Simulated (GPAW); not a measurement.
**Work function of 1T-NbSTe monolayer at several levels**

Wanted: work functions and dipole of 1T-NbSTe monolayer, with the cost of each level.

Calculated with GPAW 26.7.0; GPAW, PAW setups; layer in a repeated cell with vacuum, relaxation of atoms and in-plane cell, in the first sound run; inputs show where later runs differ.

## Step 1: The structure

The cell holds 3 atoms: 1 Te, 1 Nb and 1 S. Its edges and angles: a = 3.724 Å, b = 3.724 Å, c = 17.274 Å, α = 90.0°, β = 90.0°, γ = 120.0°. Vacuum lies along c.

Structure file:

```
Te Nb S
1.0
     3.72386    0.00000    0.00000
    -1.86193    3.22496    0.00000
     0.00000    0.00000   17.27400
Te Nb S
1 1 1
Direct
  0.66667 0.33333 0.40523
  0.00000 0.00000 0.51582
  0.33333 0.66667 0.59476
```

## Step 2: Relaxation

Forces are removed first; all later runs use this geometry.

Contents of run.py:

```python
import json
import numpy as np
from ase import Atoms
from ase.filters import FrechetCellFilter
from ase.optimize import BFGS
from gpaw import GPAW, PW

slab = Atoms(
    ['Te', 'Nb', 'S'],
    positions=[
        [1.86193, 1.07499, 7.00000],
        [0.00000, 0.00000, 8.91023],
        [-0.00000, 2.14997, 10.27395]],
    cell=[[3.72386, 0.0, 0.0], [-1.86193, 3.22496, 0.0], [0.0, 0.0, 17.274]],
    pbc=[True, True, True])

slab.calc = GPAW(mode=PW(600), xc='PBE', kpts={'size': (9, 9, 1), 'gamma': True},
                 occupations={'name': 'fermi-dirac', 'width': 0.05}, nbands='160%',
                 convergence={'density': 1e-05}, maxiter=200,
                 symmetry={'tolerance': 1e-3}, txt='slab.txt')
result = {}
# The in-plane cell is free; stress needs a cell that repeats along all three vectors
path = []
opt = BFGS(FrechetCellFilter(slab, mask=[1, 1, 0, 0, 0, 1]), maxstep=0.2)
opt.attach(lambda: path.append((slab.get_potential_energy(), slab.positions.tolist(), slab.get_forces().tolist())))
result['relaxed'] = bool(opt.run(fmax=0.02, steps=45))
result['path'] = path
result['cell'] = slab.cell.tolist()
print('in-plane lattice', slab.cell.cellpar().round(4)[[0, 1, 5]])
energy = slab.get_potential_energy()
fermi = slab.calc.get_fermi_level()
v = slab.calc.get_electrostatic_potential().mean((0, 1)) - fermi
n = slab.calc.get_pseudo_density().mean((0, 1))
L = slab.cell[2, 2]
z = np.arange(len(v)) * L / len(v)
low, high = slab.positions[:, 2].min(), slab.positions[:, 2].max()
below, above = np.interp([low - 4.8, high + 4.8], z, v)
slopes = [np.interp(x, z, np.gradient(v, z)) for x in (low - 4.8, high + 4.8)]
eps = np.array([[slab.calc.get_eigenvalues(k, s) for k in range(len(slab.calc.get_ibz_k_points()))]
                for s in range(slab.calc.get_number_of_spins())]) - fermi
top, bottom = eps[eps < 0].max(), eps[eps > 0].min()
dipole = slab.get_dipole_moment()[2]
print(f'energy {energy:.4f} eV, Fermi level {fermi:.4f} eV, dipole {dipole:.5f} e A')
print(f'potential 4.8 A off the faces, from the Fermi level: lower {below:.4f} eV, upper {above:.4f} eV')
print(f'slope of the potential there: lower {slopes[0]:.5f}, upper {slopes[1]:.5f} eV/A')
print(f'nearest levels on the mesh: {top:.4f} and {bottom:.4f} eV')
print('magnetic moment', round(slab.get_magnetic_moment(), 3))
result.update(energy=energy, fermi=fermi, dipole=dipole, below=below, above=above, slopes=slopes, edges=[top, bottom],
              z=z.tolist(), v=v.tolist(), n=n.tolist(), positions=slab.positions.tolist(),
              forces=slab.get_forces(apply_constraint=False).tolist(), moments=slab.get_magnetic_moments().tolist())
json.dump(result, open('result.json', 'w'))
```

Launch:

```sh
$ OMP_NUM_THREADS=1 OPENBLAS_NUM_THREADS=1 python run.py
```

Output:

```text
Step          Energy          fmax
BFGS:    0      -19.597773        1.269979
BFGS:    1      -19.645767        1.083441
BFGS:    2      -19.746189        0.661152
BFGS:    3      -19.754302        0.502083
BFGS:    4      -19.776427        0.244196
BFGS:    5      -19.788537        0.222770
BFGS:    6      -19.792199        0.173411
BFGS:    7      -19.792950        0.077971
BFGS:    8      -19.793109        0.028378
BFGS:    9      -19.793166        0.006061
in-plane lattice [  3.5234   3.5234 120.    ]
energy -19.7810 eV, Fermi level -0.1656 eV, dipole -0.07803 e A
potential 4.8 A off the faces, from the Fermi level: lower 4.6381 eV, upper 4.9647 eV
slope of the potential there: lower -0.07598, upper -0.07580 eV/A
nearest levels on the mesh: -0.0047 and 0.1364 eV
magnetic moment 0.0
```

Wall time 4.8 min (1 thread of Arm Neoverse V1, shared host); peak memory 0.31 GiB.

This step gave:

```yaml
dipole_along_the_normal: -0.07803 e·Å
levels_nearest_the_fermi_level_on_the_mesh: -0.004659, 0.1364 eV from the Fermi level
```

Table of electrostatic potential energy of an electron (without an applied field's), less the Fermi level, planar mean by z:

z (Å), electrostatic potential energy of an electron (without an applied field's), less the Fermi level, planar mean (eV) and a bar from the least value:
```
      0.0        4.8 ##############################
      0.5        4.8 ##############################
      1.0        4.7 ##############################
      1.5        4.7 #############################
      2.0        4.6 #############################
      2.5        4.6 #############################
      3.0        4.6 #############################
      3.5        4.5 #############################
      4.0        4.5 #############################
      4.5        4.4 #############################
      5.0        4.2 #############################
      5.5        3.3 ############################
      6.0       -0.1 ########################
      6.5      -10.9 ############
      7.0      -20.9 
      7.5       -9.0 ##############
      8.0       -3.7 ####################
      8.5      -11.6 ###########
      9.0      -18.0 ###
      9.5       -8.7 ##############
     10.0      -10.4 ############
     10.5      -12.0 ##########
     11.0        0.5 #########################
     11.5        4.2 #############################
     12.0        5.0 ##############################
     12.5        5.1 ##############################
     13.0        5.1 ##############################
     13.5        5.1 ##############################
     14.0        5.0 ##############################
     14.5        5.0 ##############################
     15.0        5.0 ##############################
     15.5        4.9 ##############################
     16.0        4.9 ##############################
     16.5        4.9 ##############################
     17.0        4.8 ##############################
```

The pseudo valence density, planar mean by z:

| z (Å) | pseudo valence density, planar mean (e/Å³) |
| --- | --- |
| 0.00 | 0 |
| 0.53 | 0 |
| 0.88 | 0 |
| 1.41 | 0 |
| 1.76 | 1.4e-6 |
| 2.29 | 5.0e-6 |
| 2.82 | 2.4e-5 |
| 3.17 | 6.6e-5 |
| 3.70 | 2.9e-4 |
| 4.23 | 0.00132 |
| 4.58 | 0.00361 |
| 5.11 | 0.0163 |
| 5.46 | 0.0437 |
| 5.99 | 0.165 |
| 6.52 | 0.292 |
| 6.87 | 0.114 |
| 7.40 | 0.341 |
| 7.93 | 0.311 |
| 8.28 | 0.403 |
| 8.81 | 1.08 |
| 9.17 | 0.908 |
| 9.69 | 0.470 |
| 10.22 | 0.375 |
| 10.58 | 0.357 |
| 11.10 | 0.173 |
| 11.63 | 0.0369 |
| 11.99 | 0.0118 |
| 12.51 | 0.00214 |
| 12.87 | 6.9e-4 |
| 13.40 | 1.3e-4 |
| 13.93 | 2.5e-5 |
| 14.28 | 8.7e-6 |
| 14.81 | 1.6e-6 |
| 15.34 | 0 |
| 15.69 | 0 |
| 16.22 | 0 |
| 16.57 | 0 |
| 17.10 | 0 |

The relaxation lowered the energy of the cell by 0.198 eV (energies extrapolated to zero smearing; the optimiser's log prints free energies). The largest force left on a free atom is 0.0061 eV/Å.

## Step 3: The slab's potential

With the geometry fixed, the planar mean of the potential gives the vacuum level on each side.

This step: GPAW, PAW setups; slab in vacuum (GPAW 26.7.0).

The cell differs from the one that the last finished run ended in (c 17.274 → 17.365 Å).

Edit run.py of step 2 so:

```diff
@@ -3,4 +3,2 @@
 from ase import Atoms
-from ase.filters import FrechetCellFilter
-from ase.optimize import BFGS
 from gpaw import GPAW, PW
@@ -10,21 +8,14 @@
     positions=[
-        [1.86193, 1.07499, 7.00000],
-        [0.00000, 0.00000, 8.91023],
-        [-0.00000, 2.14997, 10.27395]],
-    cell=[[3.72386, 0.0, 0.0], [-1.86193, 3.22496, 0.0], [0.0, 0.0, 17.274]],
-    pbc=[True, True, True])
+        [1.76169, 1.01712, 7.00000],
+        [0.00000, -0.00000, 8.95674],
+        [0.00000, 2.03423, 10.36496]],
+    cell=[[3.52339, 0.0, 0.0], [-1.76169, 3.05135, 0.0], [0.0, 0.0, 17.365]],
+    pbc=[True, True, False])
 
-slab.calc = GPAW(mode=PW(600), xc='PBE', kpts={'size': (9, 9, 1), 'gamma': True},
+slab.calc = GPAW(mode=PW(400), xc='PBE', kpts={'size': (9, 9, 1), 'gamma': True},
                  occupations={'name': 'fermi-dirac', 'width': 0.05}, nbands='160%',
                  convergence={'density': 1e-05}, maxiter=200,
+                 poissonsolver={'dipolelayer': 'xy'},
                  symmetry={'tolerance': 1e-3}, txt='slab.txt')
 result = {}
-# The in-plane cell is free; stress needs a cell that repeats along all three vectors
-path = []
-opt = BFGS(FrechetCellFilter(slab, mask=[1, 1, 0, 0, 0, 1]), maxstep=0.2)
-opt.attach(lambda: path.append((slab.get_potential_energy(), slab.positions.tolist(), slab.get_forces().tolist())))
-result['relaxed'] = bool(opt.run(fmax=0.02, steps=45))
-result['path'] = path
-result['cell'] = slab.cell.tolist()
-print('in-plane lattice', slab.cell.cellpar().round(4)[[0, 1, 5]])
 energy = slab.get_potential_energy()
```

Output:

```text
energy -19.7435 eV, Fermi level -0.1994 eV, dipole -0.05280 e A
potential 4.8 A off the faces, from the Fermi level: lower 4.3745 eV, upper 5.2589 eV
slope of the potential there: lower -0.00025, upper -0.00002 eV/A
nearest levels on the mesh: -0.0049 and 0.1333 eV
magnetic moment 0.0
```

Elapsed: 21 s, on 1 thread; peak memory 0.18 GiB.

This step gave:

```yaml
dipole_along_the_normal: -0.05280 e·Å
levels_nearest_the_fermi_level_on_the_mesh: -0.004919, 0.1333 eV from the Fermi level
upper_work_function: 5.259 eV
lower_work_function: 4.374 eV
```

Electrostatic potential energy of an electron (without an applied field's), less the Fermi level, planar mean against z:

z (Å), electrostatic potential energy of an electron (without an applied field's), less the Fermi level, planar mean (eV) and a bar from the least value:
```
      0.0        4.8 #############################
      0.5        4.4 #############################
      1.0        4.4 #############################
      1.5        4.4 #############################
      2.0        4.4 #############################
      2.5        4.4 #############################
      3.0        4.4 #############################
      3.5        4.4 #############################
      4.0        4.4 #############################
      4.5        4.3 #############################
      5.0        4.1 #############################
      5.5        3.4 ############################
      6.0        0.4 ########################
      6.5       -9.5 #############
      7.0      -21.0 
      7.5      -10.2 ############
      8.0       -3.6 ####################
      8.5      -10.5 ############
      9.0      -18.3 ###
      9.5       -9.4 #############
     10.0       -9.5 #############
     10.5      -13.2 #########
     11.0       -0.3 ########################
     11.5        4.1 #############################
     12.0        5.0 ##############################
     12.5        5.2 ##############################
     13.0        5.2 ##############################
     13.5        5.3 ##############################
     14.0        5.3 ##############################
     14.5        5.3 ##############################
     15.0        5.3 ##############################
     15.5        5.3 ##############################
     16.0        5.3 ##############################
     16.5        5.3 ##############################
     17.0        5.2 ##############################
```

The pseudo valence density, planar mean by z:

| z (Å) | pseudo valence density, planar mean (e/Å³) |
| --- | --- |
| 3 | 3.9e-5 |
| 4 | 6.5e-4 |
| 5 | 0.0110 |
| 6 | 0.152 |
| 7 | 0.127 |
| 8 | 0.318 |
| 9 | 1.12 |
| 10 | 0.448 |
| 11 | 0.242 |
| 12 | 0.0131 |
| 13 | 5.4e-4 |
| 14 | 2.3e-5 |

The potential is flat to 2.5e-4 eV/Å where it is read, so the vacuum is wide enough.

## Step 4: Self-consistent run: xc = "LDA"

The same geometry under LDA, to see how far the functional moves the levels against the vacuum.

Edit run.py of step 3 so:

```diff
@@ -14,3 +14,3 @@
 
-slab.calc = GPAW(mode=PW(400), xc='PBE', kpts={'size': (9, 9, 1), 'gamma': True},
+slab.calc = GPAW(mode=PW(400), xc='LDA', kpts={'size': (9, 9, 1), 'gamma': True},
                  occupations={'name': 'fermi-dirac', 'width': 0.05}, nbands='160%',
```

Output:

```text
energy -21.9950 eV, Fermi level -0.4656 eV, dipole -0.04912 e A
potential 4.8 A off the faces, from the Fermi level: lower 4.6636 eV, upper 5.4859 eV
slope of the potential there: lower -0.00021, upper -0.00002 eV/A
nearest levels on the mesh: -0.0025 and 0.1276 eV
magnetic moment 0.0
```

It took 20 s on 1 thread; peak memory 0.18 GiB.

This step gave:

```
dipole along the normal                    : -0.04912 e·Å
levels nearest the Fermi level on the mesh : -0.002542, 0.1276 eV from the Fermi level
upper work function                        : 5.486 eV
lower work function                        : 4.664 eV
```

The electrostatic potential energy of an electron (without an applied field's), less the Fermi level, planar mean by z:

| z (Å) | electrostatic potential energy of an electron (without an applied field's), less the Fermi level, planar mean (eV) |
| --- | --- |
| 0.0 | 5.07 |
| 0.5 | 4.66 |
| 1.0 | 4.66 |
| 1.5 | 4.66 |
| 2.0 | 4.66 |
| 2.5 | 4.66 |
| 3.0 | 4.66 |
| 3.5 | 4.66 |
| 4.0 | 4.65 |
| 4.5 | 4.61 |
| 5.0 | 4.43 |
| 5.5 | 3.68 |
| 6.0 | 0.737 |
| 6.5 | -9.18 |
| 7.0 | -20.7 |
| 7.5 | -9.85 |
| 8.0 | -3.31 |
| 8.5 | -10.2 |
| 9.0 | -18.0 |
| 9.5 | -9.18 |
| 10.0 | -9.27 |
| 10.5 | -13.0 |
| 11.0 | -0.0663 |
| 11.5 | 4.33 |
| 12.0 | 5.26 |
| 12.5 | 5.44 |
| 13.0 | 5.48 |
| 13.5 | 5.48 |
| 14.0 | 5.49 |
| 14.5 | 5.49 |
| 15.0 | 5.49 |
| 15.5 | 5.49 |
| 16.0 | 5.49 |
| 16.5 | 5.49 |
| 17.0 | 5.44 |

The pseudo valence density, planar mean by z:

z (Å), pseudo valence density, planar mean (e/Å³) and a bar from the least value:
```
     0.00       0.00 
     0.64       0.00 
     1.29       0.00 
     1.72       0.00 
     2.36       0.00 
     3.00       0.00 
     3.64       0.00 
     4.07       0.00 
     4.72       0.00 
     5.36       0.03 #
     6.00       0.15 #####
     6.43       0.30 #########
     7.07       0.12 ####
     7.72       0.35 ##########
     8.36       0.42 #############
     8.79       1.00 ##############################
     9.43       0.62 ###################
    10.08       0.44 #############
    10.72       0.35 ##########
    11.15       0.17 #####
    11.79       0.03 #
    12.43       0.00 
    13.08       0.00 
    13.51       0.00 
    14.15       0.00 
    14.79       0.00 
    15.44       0.00 
    15.86       0.00 
    16.51       0.00 
    17.15       0.00
```

Force by atom:

| atom | x (eV/Å) | y (eV/Å) | z (eV/Å) | size |
| --- | --- | --- | --- | --- |
| Te1 | 0.000 | 0.000 | 0.562 | 0.562 |
| Nb2 | 0.000 | 0.000 | 0.041 | 0.041 |
| S3 | 0.000 | 0.000 | -0.603 | 0.603 |

The upper face's work function is 5.486 eV, against 5.259 eV in the first plane-wave PBE run at this geometry.

## Step 5: Self-consistent run: xc = "vdW-DF2"

The same geometry under vdW-DF2, to see how far the functional moves the levels against the vacuum (the van der Waals functionals take revPBE setups).

Edit run.py of step 4 so:

```diff
@@ -14,3 +14,3 @@
 
-slab.calc = GPAW(mode=PW(400), xc='LDA', kpts={'size': (9, 9, 1), 'gamma': True},
+slab.calc = GPAW(mode=PW(400), xc='vdW-DF2', kpts={'size': (9, 9, 1), 'gamma': True},
                  occupations={'name': 'fermi-dirac', 'width': 0.05}, nbands='160%',
```

Output:

```text
energy -229.8031 eV, Fermi level -0.3654 eV, dipole -0.05360 e A
potential 4.8 A off the faces, from the Fermi level: lower 4.6809 eV, upper 5.5788 eV
slope of the potential there: lower -0.00073, upper 0.00007 eV/A
nearest levels on the mesh: -0.0208 and 0.1266 eV
magnetic moment 0.0
```

Elapsed: 31 s, on 1 thread; peak memory 0.32 GiB.

Numbers from this step:

| Quantity | Value |
| --- | --- |
| dipole along the normal | -0.05360 e·Å |
| levels nearest the Fermi level on the mesh | -0.02080, 0.1266 eV from the Fermi level |
| upper work function | 5.579 eV |
| lower work function | 4.681 eV |

Electrostatic potential energy of an electron (without an applied field's), less the Fermi level, planar mean against z:

z (Å), electrostatic potential energy of an electron (without an applied field's), less the Fermi level, planar mean (eV) and a bar from the least value:
```
        0        5.1 #############################
        1        4.7 #############################
        2        4.7 #############################
        3        4.7 #############################
        4        4.7 #############################
        5        4.4 #############################
        6        0.5 ########################
        7      -21.1 
        8       -3.9 ###################
        9      -18.5 ###
       10       -9.6 #############
       11       -0.2 ########################
       12        5.3 ##############################
       13        5.6 ##############################
       14        5.6 ##############################
       15        5.6 ##############################
       16        5.6 ##############################
       17        5.5 ##############################
```

The upper face's work function is 5.579 eV, against 5.259 eV in the first plane-wave PBE run at this geometry.

## Step 6: Self-consistent run: xc = "RPBE"

The same geometry under RPBE, to see how far the functional moves the levels against the vacuum.

Edit run.py of step 5 so:

```diff
@@ -14,3 +14,3 @@
 
-slab.calc = GPAW(mode=PW(400), xc='vdW-DF2', kpts={'size': (9, 9, 1), 'gamma': True},
+slab.calc = GPAW(mode=PW(400), xc='RPBE', kpts={'size': (9, 9, 1), 'gamma': True},
                  occupations={'name': 'fermi-dirac', 'width': 0.05}, nbands='160%',
```

Output:

```text
energy -18.6075 eV, Fermi level -0.1026 eV, dipole -0.05445 e A
potential 4.8 A off the faces, from the Fermi level: lower 4.2615 eV, upper 5.1736 eV
slope of the potential there: lower -0.00029, upper -0.00001 eV/A
nearest levels on the mesh: -0.0075 and 0.1369 eV
magnetic moment 0.0
```

Run time: 21 s. Hardware: 1 thread; peak memory 0.18 GiB.

This step gave:

```yaml
dipole_along_the_normal: -0.05445 e·Å
levels_nearest_the_fermi_level_on_the_mesh: -0.007465, 0.1369 eV from the Fermi level
upper_work_function: 5.174 eV
lower_work_function: 4.262 eV
```

The electrostatic potential energy of an electron (without an applied field's), less the Fermi level, planar mean by z:

| z (Å) | electrostatic potential energy of an electron (without an applied field's), less the Fermi level, planar mean (eV) |
| --- | --- |
| 0 | 4.72 |
| 1 | 4.26 |
| 2 | 4.26 |
| 3 | 4.26 |
| 4 | 4.25 |
| 5 | 4.01 |
| 6 | 0.324 |
| 7 | -21.1 |
| 8 | -3.72 |
| 9 | -18.3 |
| 10 | -9.61 |
| 11 | -0.344 |
| 12 | 4.94 |
| 13 | 5.16 |
| 14 | 5.17 |
| 15 | 5.17 |
| 16 | 5.17 |
| 17 | 5.13 |

The upper face's work function is 5.174 eV, against 5.259 eV in the first plane-wave PBE run at this geometry.

[end of part 1 of 2]

[Logs are printed without paths, hosts, clocks, repeated set-up lines and the standing remarks that a program may print on its own settings, such as how far it seeks lower states.]

[Hosts, paths, dates, database ids (printed as entryN), source tags and the programs' standing remarks are cut or masked in the printed files.]
